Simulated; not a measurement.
# Molecular dynamics of random rock-salt alloy of NbC and TiC (64 atoms)

How do the atoms of random rock-salt alloy of NbC and TiC (64 atoms) move, and what local order do they keep?

Program: an electronic-structure code. Level of theory: Kohn-Sham DFT, PBE, PAW (set soft_2), plane waves. Results are calculated unless marked as measured.

## 1. Set-up

The cell holds 64 atoms: 20 Ti, 32 C and 12 Nb. Cell: a = 8.762 Å, b = 8.762 Å, c = 8.762 Å, α = 90.0°, β = 90.0°, γ = 90.0°. It derives from NbC (rock-salt) and TiC, repeated 2×2×2. Rock-salt NbC, 2 x 2 x 2 conventional cells, 20 of 32 Nb sites given to Ti at random (x = 0.625), lattice by Vegard's rule (a = 4.381 Å); not relaxed, displaced by a Gaussian of 0.02 Å.

Before any run, some limits are plain. The host structure and its lattice constant were typed by rule, without a check against the phase diagram.

## 2. Dynamics started at 600 K

A Nosé–Hoover thermostat steers the temperature while disturbing the dynamics little. The time step is 1.0 fs.

input.yaml reads:

```yaml
crystal:
  lattice:
    - [8.7624, 0.0, 0.0]
    - [0.0, 8.7624, 0.0]
    - [0.0, 0.0, 8.7624]
  atoms:
    - { symbol: Ti, position: [0.00201, 0.99924, 0.00136] }
    - { symbol: C, position: [0.25232, 0.00286, 0.99899] }
    - { symbol: Nb, position: [0.99947, 0.25153, 0.25091] }
    - { symbol: C, position: [0.25249, 0.25116, 0.25304] }
    - { symbol: Ti, position: [0.24843, 0.00364, 0.24896] }
    - { symbol: C, position: [0.00269, 0.00278, 0.24674] }
    - { symbol: Ti, position: [0.24729, 0.25413, 0.99802] }
    - { symbol: C, position: [0.00019, 0.2535, 0.99862] }
    - { symbol: Ti, position: [0.99905, 0.99993, 0.49985] }
    - { symbol: C, position: [0.25245, 0.0022, 0.4977] }
    - { symbol: Ti, position: [0.99943, 0.25383, 0.75143] }
    - { symbol: C, position: [0.25124, 0.25205, 0.75191] }
    - { symbol: Ti, position: [0.2519, 0.99707, 0.75044] }
    - { symbol: C, position: [0.99955, 0.00447, 0.74919] }
    - { symbol: Nb, position: [0.25132, 0.25077, 0.49705] }
    - { symbol: C, position: [0.99952, 0.24398, 0.49992] }
    - { symbol: Nb, position: [0.00311, 0.50025, 0.99631] }
    - { symbol: C, position: [0.25134, 0.499, 0.99663] }
    - { symbol: Nb, position: [0.99519, 0.75293, 0.24904] }
    - { symbol: C, position: [0.24917, 0.74921, 0.25144] }
    - { symbol: Ti, position: [0.2523, 0.50183, 0.24899] }
    - { symbol: C, position: [0.00189, 0.5039, 0.2517] }
    - { symbol: Nb, position: [0.25089, 0.75173, 0.9992] }
    - { symbol: C, position: [0.00202, 0.74946, 0.99928] }
    - { symbol: Nb, position: [0.0042, 0.4987, 0.50005] }
    - { symbol: C, position: [0.24567, 0.49908, 0.49898] }
    - { symbol: Ti, position: [0.00397, 0.75319, 0.74728] }
    - { symbol: C, position: [0.24861, 0.75022, 0.74829] }
    - { symbol: Ti, position: [0.2483, 0.50049, 0.74829] }
    - { symbol: C, position: [0.00466, 0.50145, 0.74439] }
    - { symbol: Nb, position: [0.25009, 0.75053, 0.50083] }
    - { symbol: C, position: [0.99631, 0.75157, 0.50041] }
    - { symbol: Ti, position: [0.50321, 0.99717, 0.9997] }
    - { symbol: C, position: [0.75081, 0.99702, 0.99741] }
    - { symbol: Ti, position: [0.50092, 0.24535, 0.24959] }
    - { symbol: C, position: [0.74708, 0.24812, 0.25008] }
    - { symbol: Nb, position: [0.74712, 0.00107, 0.24906] }
    - { symbol: C, position: [0.4975, 0.00296, 0.2478] }
    - { symbol: Nb, position: [0.75159, 0.24956, 0.99908] }
    - { symbol: C, position: [0.49922, 0.2451, 0.00161] }
    - { symbol: Ti, position: [0.49969, 0.00137, 0.4972] }
    - { symbol: C, position: [0.74891, 0.00272, 0.50029] }
    - { symbol: Nb, position: [0.49855, 0.25025, 0.74978] }
    - { symbol: C, position: [0.74449, 0.25147, 0.75067] }
    - { symbol: Nb, position: [0.75161, 0.0007, 0.74795] }
    - { symbol: C, position: [0.50092, 0.99727, 0.75155] }
    - { symbol: Ti, position: [0.74942, 0.24698, 0.50074] }
    - { symbol: C, position: [0.49981, 0.25288, 0.49831] }
    - { symbol: Ti, position: [0.50259, 0.50027, 0.00279] }
    - { symbol: C, position: [0.74796, 0.50169, 0.00037] }
    - { symbol: Ti, position: [0.50015, 0.74807, 0.25021] }
    - { symbol: C, position: [0.7504, 0.75165, 0.25298] }
    - { symbol: Ti, position: [0.75196, 0.49918, 0.25097] }
    - { symbol: C, position: [0.50396, 0.49543, 0.248] }
    - { symbol: Ti, position: [0.75156, 0.749, 0.00253] }
    - { symbol: C, position: [0.49744, 0.74637, 0.00222] }
    - { symbol: Nb, position: [0.49881, 0.50006, 0.49943] }
    - { symbol: C, position: [0.74934, 0.50038, 0.50424] }
    - { symbol: Ti, position: [0.49667, 0.74876, 0.75088] }
    - { symbol: C, position: [0.75348, 0.74982, 0.75157] }
    - { symbol: Ti, position: [0.75099, 0.49883, 0.75094] }
    - { symbol: C, position: [0.50069, 0.50038, 0.74899] }
    - { symbol: Ti, position: [0.74997, 0.75801, 0.49974] }
    - { symbol: C, position: [0.50022, 0.74923, 0.50382] }
kpoints:
  mp_grid: { grid: [1, 1, 1] }
hamiltonian:
  xc: pbe
scf:
  occupations: { method: gaussian, width: 0.05 }
output:
  forces: true
md:
  timestep: 1.0
  n_steps: 59
  ensemble: nvt_nose_hoover
  temperature: 600
  initial_velocities: maxwell_boltzmann
  seed: 8867
```

Launch:

```sh
$ dft run input.yaml --threads 8 --pin off --max-ram 15872MiB --backend cpu --events-out ev --progress --plain --runs-dir out
```

Numbers of over 12 decimals in the logs are rounded to 6 here.

The program printed:

```text
Warning: md: disabling space-group detection — thermal motion breaks the input geometry's symmetry, so no spatial operation reduces the k-mesh or symmetrises the density; time reversal is kept, so that k and −k are solved as one point where they differ and the mesh holds both, and exact exchange and, on two spinor components, a DFT+U term hold to it where the run has them: [...]
Engine: dft, x86_64-unknown-linux-gnu
Pseudopotentials: kind: paw
Pseudopotential: Ti, paw, valence charge 12, recommended cutoff 420 eV (normal), Ti.paw
Pseudopotential: C, paw, valence charge 4, recommended cutoff 420 eV (normal), C.paw
Pseudopotential: Nb, paw, valence charge 13, recommended cutoff 420 eV (normal), Nb.paw
[... 5 lines on functional and potentials left out ...]
Crystal: 64 atoms, lattice volume = 672.774 Å³
Basis set: ecut = 420 eV, 13205 PW (Γ), exchange–correlation on 120×120×120 points (8 copies of the dense FFT grid, shifted against one another)
Bands: 326, of which v1, the nominal top of the filled ones, is band 262 counted from 1 (261 counted from 0)
Symmetry: 1 space group operations
k-points: 1
[... 7 lines on functional and potentials left out ...]
Initial density: superposition of atomic densities (neutral atoms: chi_scale 0, normalization atom), corrected by the library's trained network
Initial wavefunctions: pseudopotential atomic-orbital guess
Functional: x = pbe(κ = 0.804, μ = 0.219515), c = pbe(β = 0.066725)
SCF iter   1: F=—  HF=-112695.875320 eV  |F-HF|=—  |Δ(HF+E_count)|=         —  Δρ=1.18e-2  dr2=7.73e-1  ethr=1.77e-3  ⟨swp⟩=4.0  Hψ=1162  notcnv=0  defer=7
preconditioner: auto → Resta (q_TF=auto, 2.617 Å⁻¹)  ε∞=11.9  [insulator: Δε(μ)=0.446 eV  Ē_g=7.084 eV  σ=0.050 eV  W_gap=1.00  n_scr=202 (ndim 8)  ℏωp=23.4 eV  f_vac=0.000  D(μ)=0.00/eV (n_scr^D=0)  ε∞_Penn≈11.9]
SCF iter   2: F=—  HF=-112695.750764 eV  |F-HF|=—  |Δ(HF+E_count)|=   1.25e-1  Δρ=5.92e-3  dr2=1.54e-1  ethr=1.47e-4  ⟨swp⟩=2.0  Hψ=469  notcnv=0  defer=56
SCF iter   3: F=—  HF=-112695.728059 eV  |F-HF|=—  |Δ(HF+E_count)|=   2.27e-2  Δρ=1.49e-3  dr2=1.01e-2  ethr=2.94e-5  ⟨swp⟩=2.0  Hψ=350  notcnv=0  defer=56
SCF iter   4: F=—  HF=-112695.727118 eV  |F-HF|=—  |Δ(HF+E_count)|=   9.41e-4  Δρ=2.59e-4  dr2=3.59e-4  ethr=1.93e-6  ⟨swp⟩=2.0  Hψ=350  notcnv=0  defer=56
SCF iter   5: F=—  HF=-112695.727159 eV  |F-HF|=—  |Δ(HF+E_count)|=   4.12e-5  Δρ=5.22e-5  dr2=1.30e-5  ethr=6.84e-8  ⟨swp⟩=2.0  Hψ=372  notcnv=0  defer=56
SCF iter   6: F=—  HF=-112695.727056 eV  |F-HF|=—  |Δ(HF+E_count)|=   1.03e-4  Δρ=1.42e-5  dr2=7.86e-7  ethr=2.49e-9  ⟨swp⟩=2.0  Hψ=532  notcnv=0  defer=56
SCF iter   7: F=-112695.727056 eV  HF=-112695.727056 eV  |F-HF|=3.32e-9  |Δ(HF+E_count)|=   3.46e-7  Δρ=2.50e-6  dr2=3.12e-8  ethr=1.22e-11  ⟨swp⟩=4.0  Hψ=940  notcnv=0
SCF 1 converged in 7 iterations: F = -112695.727056 eV  dr2 = 3.12e-8
  greatest PAW one-centre occupation: 0.999 electrons in one spin orbital (limit 2), on the Ti atom at site 48 (counted from 0), in its partial waves of l = 0
md step     0: t =     0.00 fs  T =   600.0 K  F+E_penalty+E_count = -112695.72705622 eV  E_kin = 4.886028 eV  conserved = -112690.84102826 eV  (7 SCF iters)
[...]
md step     1: t =     1.00 fs  T =   595.5 K  F+E_penalty+E_count = -112695.69059470 eV  E_kin = 4.849704 eV  conserved = -112690.84089146 eV  (6 SCF iters)
[...]
md step     2: t =     2.00 fs  T =   584.7 K  F+E_penalty+E_count = -112695.60175034 eV  E_kin = 4.761158 eV  conserved = -112690.84060276 eV  (6 SCF iters)
md step     3: t =     3.00 fs  T =   567.9 K  F+E_penalty+E_count = -112695.46508252 eV  E_kin = 4.624946 eV  conserved = -112690.84018090 eV  (6 SCF iters)
md step     4: t =     4.00 fs  T =   546.2 K  F+E_penalty+E_count = -112695.28730139 eV  E_kin = 4.447777 eV  conserved = -112690.83965128 eV  (6 SCF iters)
md step     5: t =     5.00 fs  T =   520.4 K  F+E_penalty+E_count = -112695.07686189 eV  E_kin = 4.238098 eV  conserved = -112690.83904776 eV  (3 SCF iters)
md step     6: t =     6.00 fs  T =   491.9 K  F+E_penalty+E_count = -112694.84347214 eV  E_kin = 4.005610 eV  conserved = -112690.83840436 eV  (3 SCF iters)
md step     7: t =     7.00 fs  T =   461.8 K  F+E_penalty+E_count = -112694.59755015 eV  E_kin = 3.760721 eV  conserved = -112690.83775468 eV  (3 SCF iters)
md step     8: t =     8.00 fs  T =   431.5 K  F+E_penalty+E_count = -112694.34966758 eV  E_kin = 3.513990 eV  conserved = -112690.83713043 eV  (3 SCF iters)
md step     9: t =     9.00 fs  T =   402.2 K  F+E_penalty+E_count = -112694.11001291 eV  E_kin = 3.275588 eV  conserved = -112690.83655990 eV  (3 SCF iters)
md step    10: t =    10.00 fs  T =   375.1 K  F+E_penalty+E_count = -112693.88790265 eV  E_kin = 3.054813 eV  conserved = -112690.83606939 eV  (6 SCF iters)
md step    11: t =    11.00 fs  T =   351.2 K  F+E_penalty+E_count = -112693.69135811 eV  E_kin = 2.859670 eV  conserved = -112690.83568031 eV  (3 SCF iters)
md step    12: t =    12.00 fs  T =   331.1 K  F+E_penalty+E_count = -112693.52675967 eV  E_kin = 2.696523 eV  conserved = -112690.83541025 eV  (3 SCF iters)
md step    13: t =    13.00 fs  T =   315.6 K  F+E_penalty+E_count = -112693.39858477 eV  E_kin = 2.569846 eV  conserved = -112690.83526915 eV  (3 SCF iters)
md step    14: t =    14.00 fs  T =   304.8 K  F+E_penalty+E_count = -112693.30923687 eV  E_kin = 2.482050 eV  conserved = -112690.83525994 eV  (2 SCF iters)
md step    15: t =    15.00 fs  T =   298.8 K  F+E_penalty+E_count = -112693.25897332 eV  E_kin = 2.433410 eV  conserved = -112690.83538131 eV  (3 SCF iters)
md step    16: t =    16.00 fs  T =   297.4 K  F+E_penalty+E_count = -112693.24593886 eV  E_kin = 2.422102 eV  conserved = -112690.83562500 eV  (2 SCF iters)
md step    17: t =    17.00 fs  T =   300.2 K  F+E_penalty+E_count = -112693.26630954 eV  E_kin = 2.444346 eV  conserved = -112690.83597534 eV  (3 SCF iters)
md step    18: t =    18.00 fs  T =   306.3 K  F+E_penalty+E_count = -112693.31454517 eV  E_kin = 2.494654 eV  conserved = -112690.83641040 eV  (2 SCF iters)
md step    19: t =    19.00 fs  T =   315.1 K  F+E_penalty+E_count = -112693.38374295 eV  E_kin = 2.566180 eV  conserved = -112690.83690254 eV  (3 SCF iters)
md step    20: t =    20.00 fs  T =   325.6 K  F+E_penalty+E_count = -112693.46607342 eV  E_kin = 2.651154 eV  conserved = -112690.83741970 eV  (6 SCF iters)
md step    21: t =    21.00 fs  T =   336.6 K  F+E_penalty+E_count = -112693.55327263 eV  E_kin = 2.741362 eV  conserved = -112690.83793038 eV  (3 SCF iters)
md step    22: t =    22.00 fs  T =   347.4 K  F+E_penalty+E_count = -112693.63715836 eV  E_kin = 2.828660 eV  conserved = -112690.83840427 eV  (3 SCF iters)
md step    23: t =    23.00 fs  T =   356.8 K  F+E_penalty+E_count = -112693.71013507 eV  E_kin = 2.905478 eV  conserved = -112690.83881182 eV  (3 SCF iters)
[...]
md step    52: t =    52.00 fs  T =   425.7 K  F+E_penalty+E_count = -112694.05133352 eV  E_kin = 3.466673 eV  conserved = -112690.83879782 eV  (3 SCF iters)
md step    53: t =    53.00 fs  T =   433.8 K  F+E_penalty+E_count = -112694.10337784 eV  E_kin = 3.532827 eV  conserved = -112690.83882959 eV  (3 SCF iters)
md step    54: t =    54.00 fs  T =   439.3 K  F+E_penalty+E_count = -112694.13316545 eV  E_kin = 3.577085 eV  conserved = -112690.83880212 eV  (2 SCF iters)
md step    55: t =    55.00 fs  T =   442.0 K  F+E_penalty+E_count = -112694.14074502 eV  E_kin = 3.599386 eV  conserved = -112690.83871924 eV  (3 SCF iters)
md step    56: t =    56.00 fs  T =   442.1 K  F+E_penalty+E_count = -112694.12705012 eV  E_kin = 3.600554 eV  conserved = -112690.83858885 eV  (2 SCF iters)
md step    57: t =    57.00 fs  T =   439.9 K  F+E_penalty+E_count = -112694.09381829 eV  E_kin = 3.582227 eV  conserved = -112690.83841656 eV  (3 SCF iters)
md step    58: t =    58.00 fs  T =   435.5 K  F+E_penalty+E_count = -112694.04348702 eV  E_kin = 3.546754 eV  conserved = -112690.83820674 eV  (2 SCF iters)
[...]
md step    59: t =    59.00 fs  T =   429.4 K  F+E_penalty+E_count = -112693.97907175 eV  E_kin = 3.497066 eV  conserved = -112690.83797165 eV  (6 SCF iters)
SCF converged after 6 iterations
Free energy (F): -112693.979072 eV
Harris-Foulkes:  -112693.979072 eV  (|F-HF|=5.15e-9)
Internal energy: -112693.979072 eV  (E = F + TS)
E sigma→0 (E₀):  -112693.979072 eV
Fermi energy:    16.102929 eV
--- Per-component energies (eV) ---
  E_band       = -2622.155195
  E_kinetic    = 13072.659061
  E_local      = -23978.472124  (includes V_loc(G=0)·N_el)
  E_nonlocal   = 2351.982754
  E_hartree    = 8882.062674
  E_xc         = -5654.787616
  E_vxc        = -6983.595069  (∫ρ·V_xc dr)
  E_paw        = -60956.800000  (= ΣΔE_a)
  E_vpaw       = -4848.862157  (= ΣTr[D̂ρ^β])
  E_aug_tail   = 0.002823  (compensation charges beyond the density's cutoff)
  E_ewald      = -46410.626643
  E_smearing   = -0.000000  (= −TS)
  E_closure    = -0.000000  (closes the sum)
  Σ components = -112693.979072   (vs F -112693.979072, Δ=0.00e0)
--- Forces (eV/Å), atoms counted from 1 ---
  atom   1  Ti    -0.59286459     0.24239155     0.34014344
  atom   2  C      0.21138176    -0.72859451    -0.06676292
  atom   3  Nb    -2.17037475    -0.04081850    -0.16015541
  atom   4  C     -0.04393022    -0.32690712    -1.34746374
  atom   5  Ti    -2.10621110     0.44695505    -0.01251223
  atom   6  C     -0.29677988    -0.62368427     0.60965928
  atom   7  Ti    -0.03610108     0.81250154    -0.02138295
  atom   8  C      0.28745820     0.07050343     0.27004761
  atom   9  Ti     0.07784064     0.33730112    -0.56210788
  atom  10  C     -1.20108449    -0.10675603    -0.14526238
  atom  11  Ti    -0.39308894     0.84721486    -0.69138519
  atom  12  C     -0.36192371    -0.46396487     1.02666486
  atom  13  Ti     0.79216011    -0.86521362    -0.59829710
  atom  14  C      0.79114592     0.91511563    -0.95818529
[...]
atom  63  Ti     0.07665503    -0.22248462     0.25938079
  atom  64  C      0.43136384    -0.45741681    -0.17583963
  max |Σ_I F_I| component: 5.14e-5 eV/Å
--- MD trajectory: 59 steps, t = 0.0 → 59.0 fs ---
  final state: T = 429.4 K   F+E_penalty+E_count = -112693.97907175 eV   E_kin = 3.497066 eV
  conserved energy: peak-to-peak 5.768e-3 eV (9.013e-5 eV/atom) over 59.0 fs
```

It took 2.3 min on 8 threads of Intel Xeon Platinum 8259CL at 2.50GHz (Skylake/Cascade Lake), shared host; peak memory 1.2 GiB; 15 min of CPU time.

The program notes that it switched symmetry off.

The trajectory, sampled:

| time (fs) | T (K) | potential (meV/atom) | conserved (meV/atom) |
| --- | --- | --- | --- |
| 0.0 | 600 | 0.0 | 0.00 |
| 4.0 | 546 | 6.9 | 0.02 |
| 8.0 | 432 | 21.5 | 0.06 |
| 12.0 | 331 | 34.4 | 0.09 |
| 16.0 | 297 | 38.8 | 0.08 |
| 20.0 | 326 | 35.3 | 0.06 |
| 24.0 | 364 | 30.6 | 0.03 |
| 28.0 | 363 | 31.1 | 0.03 |
| 31.0 | 332 | 35.4 | 0.04 |
| 35.0 | 278 | 42.7 | 0.07 |
| 39.0 | 255 | 45.9 | 0.08 |
| 43.0 | 286 | 42.4 | 0.07 |
| 47.0 | 353 | 34.5 | 0.05 |
| 51.0 | 415 | 27.3 | 0.04 |
| 55.0 | 442 | 24.8 | 0.04 |
| 59.0 | 429 | 27.3 | 0.05 |

Mean square displacement from the first frame to the last: Ti 0.014 Å², C 0.0067 Å², Nb 0.015 Å².

Table of mean square displacement by time lag:

| time lag (fs) | C (Å²) | Nb (Å²) | Ti (Å²) |
| --- | --- | --- | --- |
| 1.0 | 7.1e-5 | 1.1e-5 | 2.2e-5 |
| 2.0 | 2.8e-4 | 4.3e-5 | 8.6e-5 |
| 3.0 | 6.3e-4 | 9.6e-5 | 1.9e-4 |
| 4.0 | 0.00111 | 1.7e-4 | 3.4e-4 |
| 7.0 | 0.00320 | 5.0e-4 | 9.9e-4 |
| 8.0 | 0.00409 | 6.5e-4 | 0.00127 |
| 9.0 | 0.00505 | 8.1e-4 | 0.00158 |
| 10.0 | 0.00606 | 9.8e-4 | 0.00192 |
| 11.0 | 0.00713 | 0.00117 | 0.00228 |
| 13.0 | 0.00933 | 0.00159 | 0.00305 |
| 14.0 | 0.0105 | 0.00182 | 0.00347 |
| 16.0 | 0.0127 | 0.00230 | 0.00433 |
| 17.0 | 0.0137 | 0.00256 | 0.00478 |
| 19.0 | 0.0157 | 0.00309 | 0.00569 |
| 20.0 | 0.0166 | 0.00336 | 0.00614 |
| 21.0 | 0.0175 | 0.00364 | 0.00660 |
| 22.0 | 0.0183 | 0.00393 | 0.00706 |
| 23.0 | 0.0190 | 0.00422 | 0.00751 |
| 26.0 | 0.0206 | 0.00511 | 0.00882 |
| 27.0 | 0.0210 | 0.00542 | 0.00924 |
| 28.0 | 0.0212 | 0.00572 | 0.00964 |
| 30.0 | 0.0214 | 0.00633 | 0.0104 |

Over the second half of 59 fs the temperature averages 345 K, rising from about 305 to 437 K (means over the first and last quarter of that half). The conserved energy stays within 0.090 meV/atom, peak to peak. From first frame to last Nb has the largest mean square displacement, 0.015 Å² at the end; the farthest move is 0.23 Å. The mean temperature of 345 K lies well off the 600 K of the input, so the thermostat hasn't yet brought the run to equilibrium. The run spans 0.06 ps, too short for its means to be equilibrium values.

## 3. Local order late in the run

The g(r) is a mean over the second half; what follows it is taken at the last frame.

Density 6.06 g/cm³, 10.51 Å³ an atom.

Mean of 16 frames. Pair distribution functions g(r), in bins of 0.2 Å:

| r (Å) | total | C-C | C-Ti | C-Nb | Ti-Ti | Ti-Nb | Nb-Nb |
| --- | --- | --- | --- | --- | --- | --- | --- |
| 1.90 | 0.01 | 0.00 | 0.05 | 0.00 | 0.00 | 0.00 | 0.00 |
| 2.10 | 3.00 | 0.00 | 6.35 | 5.42 | 0.00 | 0.00 | 0.00 |
| 2.30 | 2.19 | 0.00 | 4.04 | 4.95 | 0.00 | 0.00 | 0.00 |
| 2.50 | 0.03 | 0.00 | 0.10 | 0.01 | 0.00 | 0.00 | 0.00 |
| 2.70 | 0.00 | 0.00 | 0.00 | 0.00 | 0.00 | 0.00 | 0.00 |
| 2.90 | 0.60 | 1.02 | 0.00 | 0.00 | 2.23 | 0.97 | 0.43 |
| 3.10 | 4.12 | 8.61 | 0.00 | 0.00 | 6.83 | 9.24 | 6.26 |
| 3.30 | 0.50 | 0.85 | 0.00 | 0.00 | 0.76 | 1.36 | 1.67 |
| 3.50 | 0.02 | 0.00 | 0.02 | 0.01 | 0.08 | 0.00 | 0.00 |
| 3.70 | 1.24 | 0.00 | 2.46 | 2.52 | 0.00 | 0.00 | 0.00 |
| 3.90 | 1.06 | 0.00 | 2.14 | 2.05 | 0.00 | 0.00 | 0.00 |
| 4.10 | 0.04 | 0.00 | 0.03 | 0.06 | 0.06 | 0.09 | 0.00 |
| 4.30 | 0.79 | 1.63 | 0.00 | 0.00 | 1.40 | 1.62 | 1.46 |
| 4.50 | 0.50 | 0.98 | 0.00 | 0.00 | 1.02 | 1.06 | 0.86 |
| 4.70 | 0.52 | 0.00 | 1.08 | 0.95 | 0.02 | 0.03 | 0.00 |
| 4.90 | 3.20 | 0.00 | 6.29 | 6.56 | 0.00 | 0.00 | 0.00 |
| 5.10 | 0.60 | 0.10 | 1.00 | 0.86 | 0.46 | 0.45 | 0.23 |
| 5.30 | 2.19 | 4.65 | 0.00 | 0.00 | 4.17 | 3.67 | 5.43 |
| 5.50 | 1.13 | 2.22 | 0.00 | 0.00 | 2.63 | 2.09 | 2.25 |
| 5.70 | 0.03 | 0.00 | 0.00 | 0.00 | 0.09 | 0.14 | 0.12 |
| 5.90 | 0.01 | 0.02 | 0.00 | 0.00 | 0.04 | 0.01 | 0.07 |
| 6.10 | 0.68 | 1.37 | 0.00 | 0.00 | 1.21 | 1.57 | 0.95 |
| 6.30 | 0.68 | 1.22 | 0.15 | 0.13 | 1.09 | 1.45 | 0.87 |
| 6.50 | 1.81 | 0.01 | 3.54 | 3.70 | 0.03 | 0.00 | 0.05 |
| 6.70 | 1.14 | 0.15 | 2.09 | 1.95 | 0.28 | 0.36 | 0.27 |
| 6.90 | 1.62 | 3.37 | 0.03 | 0.05 | 2.67 | 3.42 | 2.65 |
| 7.10 | 0.78 | 0.66 | 0.81 | 0.78 | 0.93 | 0.87 | 0.51 |
| 7.30 | 1.41 | 0.01 | 2.77 | 2.84 | 0.04 | 0.00 | 0.05 |

Bonds by pair of elements; cutoffs follow the first minimum of g(r), held within bounds set by covalent radii, and pairs that aren't listed don't count as bonded:

| pair A-B | cutoff (Å) | bonds | mean length (Å) | spread (Å) | shortest (Å) | B about A | A about B |
| --- | --- | --- | --- | --- | --- | --- | --- |
| C-Ti | 2.77 | 120 | 2.19 | 0.064 | 2.03 | 3.75 | 6 |
| C-Nb | 2.81 | 72 | 2.20 | 0.067 | 2.07 | 2.25 | 6 |

How many atoms have how many bonded neighbours:

| element | mean | 6 |
| --- | --- | --- |
| C | 6 | 32 |
| Nb | 6 | 12 |
| Ti | 6 | 20 |

Bond angles (no mean is given where the spread exceeds 20°):

| angle | count | mean (°) | spread (°) |
| --- | --- | --- | --- |
| C-Ti-C | 300 | - | - |
| Nb-C-Ti | 248 | - | - |
| C-Nb-C | 180 | - | - |
| Ti-C-Ti | 176 | - | - |
| Nb-C-Nb | 56 | - | - |

For some of the pairs, g(r) has its first main peak near 3.09 Å (C-C), 2.18 Å (C-Ti), 2.19 Å (C-Nb), 3.07 Å (Ti-Ti), 3.10 Å (Ti-Nb) and 3.12 Å (Nb-Nb). With the cutoffs above, all C atoms have 6, all Nb atoms have 6 and all Ti atoms have 6 bonded neighbours.

(Part 1 of 2 ends here.)

[Logs are printed without paths, hosts, clocks, repeated set-up lines and the standing remarks that a program may print on its own settings, such as how far it seeks lower states.]

[Hosts, paths, dates, database ids (printed as entryN), source tags and the programs' standing remarks are cut or masked in the printed files.]
